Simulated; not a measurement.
## CdInCl3 (model cell, started as cubic perovskite with Cd in the octahedra), mode at q = (-0.5, -0.5, -0.5) of 71.4i cm⁻¹, pattern of space group no. 167: energy from the parent against largest atomic shift, fitted and tested on a withheld row

System: CdInCl3 (model cell, started as cubic perovskite with Cd in the octahedra), mode at q = (-0.5, -0.5, -0.5) of 71.4i cm⁻¹, pattern of space group no. 167, 2 In, 2 Cd and 6 Cl in the cell. Cell as run: a = 7.246, b = 7.246, c = 7.246 Å, angles 90.0, 60.0, 60.0°, 10 atoms. From the study “What CdInCl3 (model cell, started as cubic perovskite with Cd in the octahedra) distorts into”.

Method: DFT PBEsol, scalar-relativistic, plane waves, PAW; PAW set soft_1. Settings shared by all rows: cutoff 420 eV, 6×6×6 k-mesh. Each path keeps the symmetry of its pattern, so a lower phase may lie along a pattern not tried. The starting cell was built on a prototype and not taken from a measurement, so the phase need not exist.

Results; the value marked ? is withheld:

| largest atomic shift (Å) | energy from the parent (meV/atom) |
| --- | --- |
| 0 | 0.00 |
| 0.04 | -0.32 |
| 0.08 | -1.26 |
| 0.14 | -3.75 |
| 0.22 | ? |
| 0.32 | -16.14 |
| 0.45 | -24.01 |
| 0.6 | -21.50 |

**Question.** Fit the rows given and predict the energy from the parent at largest atomic shift = 0.22 Å.

**Law.** Measured from the parent, where it is zero, the energy is expanded in even powers of the amplitude, as for a mode whose two signs are alike. In symbols, E = c2 u² + c4 u⁴ + c6 u⁶, with energy from the parent in meV/atom.

**Fit.** Least squares on 6 rows gives c2 = -199.01, c4 = 410.609 and c6 = -65.8357.

| largest atomic shift (Å) | computed | fit | computed − fit |
| --- | --- | --- | --- |
| 0.04 | -0.32 | -0.317 | -0.003 |
| 0.08 | -1.26 | -1.257 | -0.003 |
| 0.14 | -3.75 | -3.743 | -0.007 |
| 0.32 | -16.14 | -16.144 | 0.004 |
| 0.45 | -24.01 | -24.009 | -0.001 |
| 0.6 | -21.50 | -21.500 | 0.000 |

The quadratic term is negative, so the parent is unstable along this mode; the fit's minimum lies at u = 0.508 Å, 25.1 meV/atom down.

**Prediction.** At largest atomic shift = 0.22 Å the law predicts -8.678 meV/atom. The computed value is -8.68 meV/atom, within one unit of its last digit of the prediction. The row lies between fitted rows, so this is an interpolation. The miss is of the size of the rounding of the printed values.

Measured cost of this study's runs, whether or not they are used above (PBEsol, CdInCl3, cutoff 420 eV), all on 4 threads of Arm Neoverse V2, shared host:

| run | atoms | k-mesh | q-mesh | runs | wall time |
| --- | --- | --- | --- | --- | --- |
| SCF | 5 | 4×4×4 | – | 1 | 0.96 s |
| cell relaxation | 5 | 4×4×4 | – | 1 | 5.7 s |
| cell relaxation | 5 | 6×6×6 | – | 2 | 3 to 4.2 s each |
| DFPT phonons | 5 | 6×6×6 | – | 1 | 60 s |
| DFPT phonons | 5 | 6×6×6 | 2×2×2 | 1 | 2.2 min |
| SCF | 10 | 6×4×4 | – | 8 | 5.4 to 7.7 s each |
| cell relaxation | 10 | 6×4×4 | – | 1 | 38 s |
| cell relaxation | 10 | 4×4×4 | – | 1 | 10 s |
| DFPT phonons | 10 | 4×4×4 | – | 1 | 3.6 min |
| SCF | 10 | 6×6×6 | – | 18 | 3.5 to 13 s each |
| cell relaxation | 10 | 6×6×6 | – | 2 | 17 to 43 s each |
| DFPT phonons | 10 | 6×6×6 | – | 1 | 14 min |

[Hosts, paths, dates, database ids (printed as entryN), source tags and the programs' standing remarks are cut or masked in the printed files.]
